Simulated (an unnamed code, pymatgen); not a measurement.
**Powder pattern of LuBe₃**

Space group Fm-3m (no. 225), a = 5.8783 Å.

```
site  atom    x    y    z
  4a    Lu    0    0    0
  8c    Be  1/4  1/4  3/4
  4b    Be  1/2    0    0
```

A made-up structure: cell and coordinates come from a PBE relaxation of a made-up starting structure.

Q: Which lines appear with neutrons of λ = 1.909 Å between 10° and 150°, and how strong are they (lines of intensity 0.5 or more; no thermal factor)?

```csv
2θ (°),d (Å),I,hkl
54.680,2.0783,100.0,220
81.009,1.4696,29.2,400
105.402,1.1999,97.7,422
133.428,1.0391,56.2,440
```

The strongest lines are 220 at 54.68°, 422 at 105.40° and 440 at 133.43°. Calculated with pymatgen: kinematic powder neutron diffraction, constant wavelength, bound coherent scattering lengths of natural elements, Lorentz factor 1/(sin² θ cos θ), nuclear scattering alone.

Intensity goes as |F|² × multiplicity × Lorentz factor, with F = Σ b exp(−B s²) × Σ exp 2πi(hx + ky + lz) over the elements, s = sin θ/λ (b in fm):

| hkl | s (Å⁻¹) | Lu: b·T × phase sum | Be: b·T × phase sum | abs F | m | L | I |
| --- | --- | --- | --- | --- | --- | --- | --- |
| 220 | 0.241 | 7.21 × (4.00) | 7.79 × (12.00) | 122.3 | 12 | 5.3 | 100.0 |
| 422 | 0.417 | 7.21 × (4.00) | 7.79 × (12.00) | 122.3 | 24 | 2.6 | 97.7 |
| 400 | 0.340 | 7.21 × (4.00) | 7.79 × (12.00) | 122.3 | 6 | 3.1 | 29.2 |

For 220, |F| is 100 % of what all atoms in phase would give; for 220 it is 100 %.

Measured cost of the runs behind these results (LuBe3), all on 4 threads of Arm Neoverse V2, shared host:

| program | run | level | atoms | k-mesh | cutoff | wall time |
| --- | --- | --- | --- | --- | --- | --- |
| pymatgen | neutron powder pattern | – | – | – | – | 1.5 s |
| unnamed code | cell relaxation | PBE | 4 | 8×8×8 | 420 eV | 2.1 s |

[Logs are printed without paths, hosts, clocks, repeated set-up lines and the standing remarks that a program may print on its own settings, such as how far it seeks lower states.]

[A formula made up here can match a known compound.]
